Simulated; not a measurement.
# Simulated STM of Au(100)-(3x1)-Sb, bridge site, part 3 of 3

Aim: Tersoff-Hamann images and vacuum spectra of Au(100)-(3x1)-Sb, bridge site.

Plane-wave DFT, r2SCAN, built-in PAW (the session's first sound run).

So far. Step 2 (Relaxing the slab): The work function of the upper face is 4.41 eV.

## (3) Band densities for the images (continued)

Level of this step: plane-wave DFT, r2SCAN, built-in PAW; Tersoff-Hamann images.

Band density in the ca plane at fractional y = 0.000, with atoms of Au and Sb within 0.2 Å of it.

Ten steps, logarithmic in the rise over the least value, from '0' (0.00 Å⁻³) to '9' (0.15 Å⁻³), each cell a mean:
```
33333578875433345789874444443210000000000000
34433467764333445678765433221100000000000000
44443345543334444556554322110000000000000000
44443334433344444444443321000000000000000000
44443344444444433455554321000000000000000000
44433466654443333577764321000000000000000000
33333578865433223788765421000000000000000000
33333578875433224789765421000000000000000000
33333477765433323788765421000000000000000000
44433456654443333567664321000000000000000000
44443344444444433445544321000000000000000000
44443334433344444444443321100000000000000000
44443345544334445566654322111000000000000000
33333567764333445788765433322100000000000000
33333578875433345789974455443210000000000000
33334578875433334578974566665321000000000000
34333577765433333467755677776432100000000000
44433455554334443345546666677542100000000000
44443344433344443334456667667642100000000000
44443344443344443334456667667642100000000000
44433456654334443355546666676542100000000000
33333578875433333467855677776431000000000000
33334579975433334689984566654321000000000000
```
Columns run along c (16.0 Å, from fractional 0.31 to 0.94 of the cell), rows up along a (8.7 Å). Atoms in or near the plane, at fractional coordinates: Au at (0.41, 0.00), Au at (0.41, 0.33), Au at (0.41, 0.67), Au at (0.58, 0.98), Au at (0.58, 0.35), Au at (0.58, 0.67), Sb at (0.66, 0.17).

By hand: a state at energy E under a flat barrier decays with κ = 0.512 √(barrier in eV) Å⁻¹. For the window at +0.1 V the mean barrier is 4.41 − (+0.05) = 4.36 eV, so κ = 1.07 Å⁻¹ for states at the zone centre; the fit gives 1.24 Å⁻¹. It is larger, as for states with momentum along the surface, which decay faster.

Over the biases and setpoints the corrugation runs from 1.5 to 1.9 Å.

## (4) Varying the input

A run with a changed input: it repeats the earlier run that gave the images with kpoints.mp_grid.grid from [8, 20, 1] to [2, 5, 1]; its output block differs too.

File input.yaml:

```yaml
crystal:
  lattice:
    - [8.6549870017, 0.0, 0.0]
    - [0.0, 2.8849956672, 0.0]
    - [0.0, 0.0, 25.5250363823]
  atoms:
    - { symbol: Au, position: [0.1666666667, 0.5, 0.3330063814] }
    - { symbol: Au, position: [0.5000000017, 0.5, 0.3330063814] }
    - { symbol: Au, position: [0.8333333317, 0.5, 0.3330063814] }
    - { symbol: Au, position: [1.7e-09, 0.0, 0.4129279129] }
    - { symbol: Au, position: [0.3333333317, 0.0, 0.4129279129] }
    - { symbol: Au, position: [0.6666666667, 0.0, 0.4129279129] }
    - { symbol: Au, position: [0.1666666667, 0.5, 0.4969421451] }
    - { symbol: Au, position: [0.4965963457, 0.5, 0.4947230568] }
    - { symbol: Au, position: [0.8367369876, 0.5, 0.4947230568] }
    - { symbol: Au, position: [-0.0152222705, 0.0, 0.5803627004] }
    - { symbol: Au, position: [0.3485556038, 0.0, 0.5803627004] }
    - { symbol: Au, position: [0.6666666667, 0.0, 0.5751118615] }
    - { symbol: Sb, position: [0.1666666667, 0.0, 0.6640719593] }
kpoints:
  mp_grid: { grid: [2, 5, 1] }
hamiltonian:
  xc: r2scan
scf:
  occupations: { method: fermi_dirac, width: 0.05 }
  convergence: { dr2_threshold: 1.0e-09 }
  n_extra_bands: 26
efield:
  axis: 3
  dipole_correction: true
  ramp_position: 0.97
  ramp_width: 0.06
output:
  band_densities: [{ e_range: [-0.5, 0] }, { e_range: [0, 0.5] }]
  write_potential: true
  write_density: true
  volumetric_format: npy
```

Started as:

```console
dft run input.yaml --threads 4 --pin off --max-ram 12288MiB --backend cpu --events-out ev --progress --plain --runs-dir out
```

Numbers of over 12 decimals in the logs are rounded to 6 here.

The log of the run:

```text
[...]
Crystal: 13 atoms, lattice volume = 637.350 Å³
Basis set: ecut = 500 eV, 16233 PW (Γ), exchange–correlation on 256×96×768 points (64 copies of the dense FFT grid, shifted against one another)
Bands: 148, of which v1, the nominal top of the filled ones, is band 122 counted from 1 (121 counted from 0)
Symmetry: 4 space group operations
[...]
k-points: 6 of 10
[...]
SCF iter   1: F=—  HF=-164458.676155 eV  |F-HF|=—  |Δ(HF+E_count)|=         —  Δρ=8.89e-3  dr2=1.25e0  dr2_τ=5.37e-2  ethr=1.77e-3  p=0.037 e·Å  D=1.06e-2 V/Å  ΔV_dip=-0.27 eV  dr2_dipole=3.84e-1  V_vac-E_F(+/−)=4.61/4.89 eV  ⟨swp⟩=7.2  Hψ=3647  notcnv=0  defer=49
[...]
SCF iter  16: F=-164458.593619 eV  HF=-164458.593619 eV  |F-HF|=8.73e-11  |Δ(HF+E_count)|=  2.33e-10  Δρ=6.06e-8  dr2=3.43e-10  dr2_τ=2.42e-12  ethr=1.00e-12  p=0.095 e·Å  D=2.71e-2 V/Å  ΔV_dip=-0.69 eV  dr2_dipole=1.28e-10  V_vac-E_F(+/−)=4.42/5.11 eV  ⟨swp⟩=5.0  Hψ=2179  notcnv=0
SCF 1 converged in 16 iterations: F = -164458.593619 eV  dr2 = 3.43e-10
[...]
SCF converged after 16 iterations
[...]
Free energy (F): -164458.593619 eV
[...]
Internal energy: -164458.548005 eV  (E = F + TS)
E sigma→0 (E₀):  -164458.570812 eV
Entropy (-TS):   -0.045613 eV (-3.509 meV/atom)
Fermi energy:    3.945622 eV
Dipole field:    D = 0.027050 V/Å  (p = 0.095277 e·Å, saw-weighted, corrected)
Work function:   Φ+ = 4.4186 eV   Φ− = 5.1091 eV
[...]
--- Band table (eV; the first three rows and the last of 6) ---
  k-point 0: bands = [... 118 lower, 1.8826, 1.9217, 2.0014, 2.1924, 2.5926, 3.4052, 4.0069, 4.8857, ... 22 higher]
  k-point 1: bands = [... 118 lower, 2.0149, 2.1498, 2.5122, 3.2249, 3.8176, 4.5993, 4.9946, 6.0154, ... 22 higher]
  k-point 2: bands = [... 118 lower, 3.0818, 3.8071, 3.9488, 4.5757, 5.2407, 5.7384, 6.0341, 6.7418, ... 22 higher]
  k-point 5: bands = [... 118 lower, 3.1174, 4.0733, 4.3736, 5.5299, 5.6221, 5.9662, 6.3204, 6.5626, ... 22 higher]
--- Band densities, each state counted as filled ---
  window                                       electrons  max residual (eV)  cut levels
  e_range: [-0.5, 0]                            1.600000             5.9e-7           0
  e_range: [0, 0.5]                             2.200000             2.3e-6           0
```

Wall time 74 s (4 threads of Arm Neoverse V1, shared host); peak memory 3.4 GiB.

| quantity | this run | earlier run | difference |
| --- | --- | --- | --- |
| work function, upper face (eV) | 4.419 | 4.407 | 0.012 |
| work function, lower face (eV) | 5.109 | 5.105 | 0.0042 |
| dipole along the normal (e·Å) | 0.09528 | 0.09634 | -0.0011 |
| decay constant at -0.5 V (Å⁻¹) | 1.256 | 1.243 | 0.013 |
| decay constant at +0.5 V (Å⁻¹) | 1.249 | 1.207 | 0.042 |

What moves beyond 0.01 in its unit (for the dipole 0.5 % and 5e-5 e·Å): decay constant at +0.5 V (+0.0417 Å⁻¹), dipole along the normal (-0.00106 e·Å), decay constant at -0.5 V (+0.0129 Å⁻¹) and work function, upper face (+0.0119 eV).

The change shows in the results, which are not taken further.

## (5) The same run with other settings

Another changed input: it repeats the earlier run that gave the images with crystal.symmetry to detect: false and kpoints.mp_grid.grid from [8, 20, 1] to [3, 7, 1]; its output block differs too.

Changes to input.yaml since step 4:

```diff
@@ -19,4 +19,5 @@
     - { symbol: Sb, position: [0.1666666667, 0.0, 0.6640719593] }
+  symmetry: { detect: false }
 kpoints:
-  mp_grid: { grid: [2, 5, 1] }
+  mp_grid: { grid: [3, 7, 1] }
 hamiltonian:
```

The log of the run:

```text
[...]
Crystal: 13 atoms, lattice volume = 637.350 Å³
Basis set: ecut = 500 eV, 16233 PW (Γ), exchange–correlation on 256×96×768 points (64 copies of the dense FFT grid, shifted against one another)
Bands: 148, of which v1, the nominal top of the filled ones, is band 122 counted from 1 (121 counted from 0)
Symmetry: 1 space group operations
k-points: 11 of 21 (time reversal used)
[...]
SCF iter   1: F=—  HF=-164458.503358 eV  |F-HF|=—  |Δ(HF+E_count)|=         —  Δρ=9.78e-3  dr2=2.85e0  dr2_τ=5.71e-2  ethr=1.77e-3  p=0.037 e·Å  D=1.06e-2 V/Å  ΔV_dip=-0.27 eV  dr2_dipole=1.19e0  V_vac-E_F(+/−)=4.58/4.85 eV  ⟨swp⟩=7.5  Hψ=6822  notcnv=0  defer=114
[...]
SCF iter  18: F=-164458.340636 eV  HF=-164458.340636 eV  |F-HF|=1.46e-10  |Δ(HF+E_count)|=  3.20e-10  Δρ=9.91e-8  dr2=8.99e-10  dr2_τ=5.80e-12  ethr=1.00e-12  p=0.110 e·Å  D=3.12e-2 V/Å  ΔV_dip=-0.80 eV  dr2_dipole=3.55e-11  V_vac-E_F(+/−)=4.29/5.09 eV  ⟨swp⟩=5.0  Hψ=4179  notcnv=0
SCF 1 converged in 18 iterations: F = -164458.340636 eV  dr2 = 8.99e-10
[...]
SCF converged after 18 iterations
[...]
Free energy (F): -164458.340636 eV
[...]
Internal energy: -164458.295958 eV  (E = F + TS)
E sigma→0 (E₀):  -164458.318297 eV
Entropy (-TS):   -0.044678 eV (-3.437 meV/atom)
Fermi energy:    3.987488 eV
Dipole field:    D = 0.031163 V/Å  (p = 0.109764 e·Å, saw-weighted, corrected)
Work function:   Φ+ = 4.2911 eV   Φ− = 5.0865 eV
[...]
--- Band table (eV; the first three rows and the last of 11) ---
  k-point 0: bands = [... 118 lower, 1.9500, 2.0101, 2.0933, 2.2566, 2.6021, 3.4966, 4.0380, 4.9111, ... 22 higher]
  k-point 1: bands = [... 118 lower, 1.9766, 2.1210, 2.2472, 2.8412, 3.3770, 4.2048, 4.6156, 5.6950, ... 22 higher]
  k-point 2: bands = [... 118 lower, 2.5988, 2.7005, 3.2658, 3.9936, 4.0241, 4.6122, 5.5192, 5.7533, ... 22 higher]
  k-point 10: bands = [... 118 lower, 2.1766, 2.5136, 3.0004, 3.3136, 3.8295, 4.2344, 5.1556, 5.5398, ... 22 higher]
--- Band densities, each state counted as filled ---
  window                                       electrons  max residual (eV)  cut levels
  e_range: [-0.5, 0]                            1.809524             1.4e-6           0
  e_range: [0, 0.5]                             2.761905             5.3e-6           0
```

Run time: 2.6 min. Hardware: 4 threads; peak memory 3.9 GiB; 10 min of CPU time.

| quantity | this run | earlier run | difference |
| --- | --- | --- | --- |
| work function, upper face (eV) | 4.291 | 4.407 | -0.12 |
| work function, lower face (eV) | 5.086 | 5.105 | -0.018 |
| dipole along the normal (e·Å) | 0.1098 | 0.09634 | 0.013 |
| decay constant at -0.5 V (Å⁻¹) | 1.204 | 1.243 | -0.039 |
| decay constant at +0.5 V (Å⁻¹) | 1.227 | 1.207 | 0.020 |

What moves beyond 0.01 in its unit (for the dipole 0.5 % and 5e-5 e·Å): dipole along the normal (+0.0134 e·Å), work function, upper face (-0.116 eV), decay constant at -0.5 V (-0.0394 Å⁻¹), decay constant at +0.5 V (+0.0203 Å⁻¹) and work function, lower face (-0.0184 eV).

The change shows in the results, which are not taken further.

## (6) What came out

| Quantity | Value |
| --- | --- |
| work function | 4.41 eV |
| filled states, sample bias -0.1 V, setpoint the mean density at 5 Å | corrugation 1.7 Å, highest over Sb |
| filled states, sample bias -0.5 V, setpoint the mean density at 5 Å | corrugation 1.9 Å, highest over Sb |
| filled states, sample bias -1 V, setpoint the mean density at 5 Å | corrugation 1.9 Å, highest over Sb |
| empty states, sample bias +0.1 V, setpoint the mean density at 5 Å | corrugation 1.6 Å, highest over Sb |
| empty states, sample bias +0.5 V, setpoint the mean density at 5 Å | corrugation 1.5 Å, highest over Sb |
| empty states, sample bias +1 V, setpoint the mean density at 5 Å | corrugation 1.5 Å, highest over Sb |

What this shows: The bright spots lie over Sb in the filled states and over Sb in the empty states, with corrugations from 1.5 to 1.9 Å. Between 3 and 5 Å the density falls as exp(−2κz) with κ from 1.20 to 1.30 Å⁻¹, so the current drops by a factor of 11 to 13 per ångström. Windows of 0.1 eV or less hold few states of the mesh, so their images are sensitive to sampling. The Tersoff-Hamann model takes an s-wave tip and leaves out forces between tip and sample. The in-plane cell was held at the value typed in, not relaxed. Spin-orbit coupling is left out, which matters for the bands of elements this heavy.

[Logs are printed without paths, hosts, clocks, repeated set-up lines and the standing remarks that a program may print on its own settings, such as how far it seeks lower states.]

[Hosts, paths, dates, database ids (printed as entryN), source tags and the programs' standing remarks are cut or masked in the printed files.]
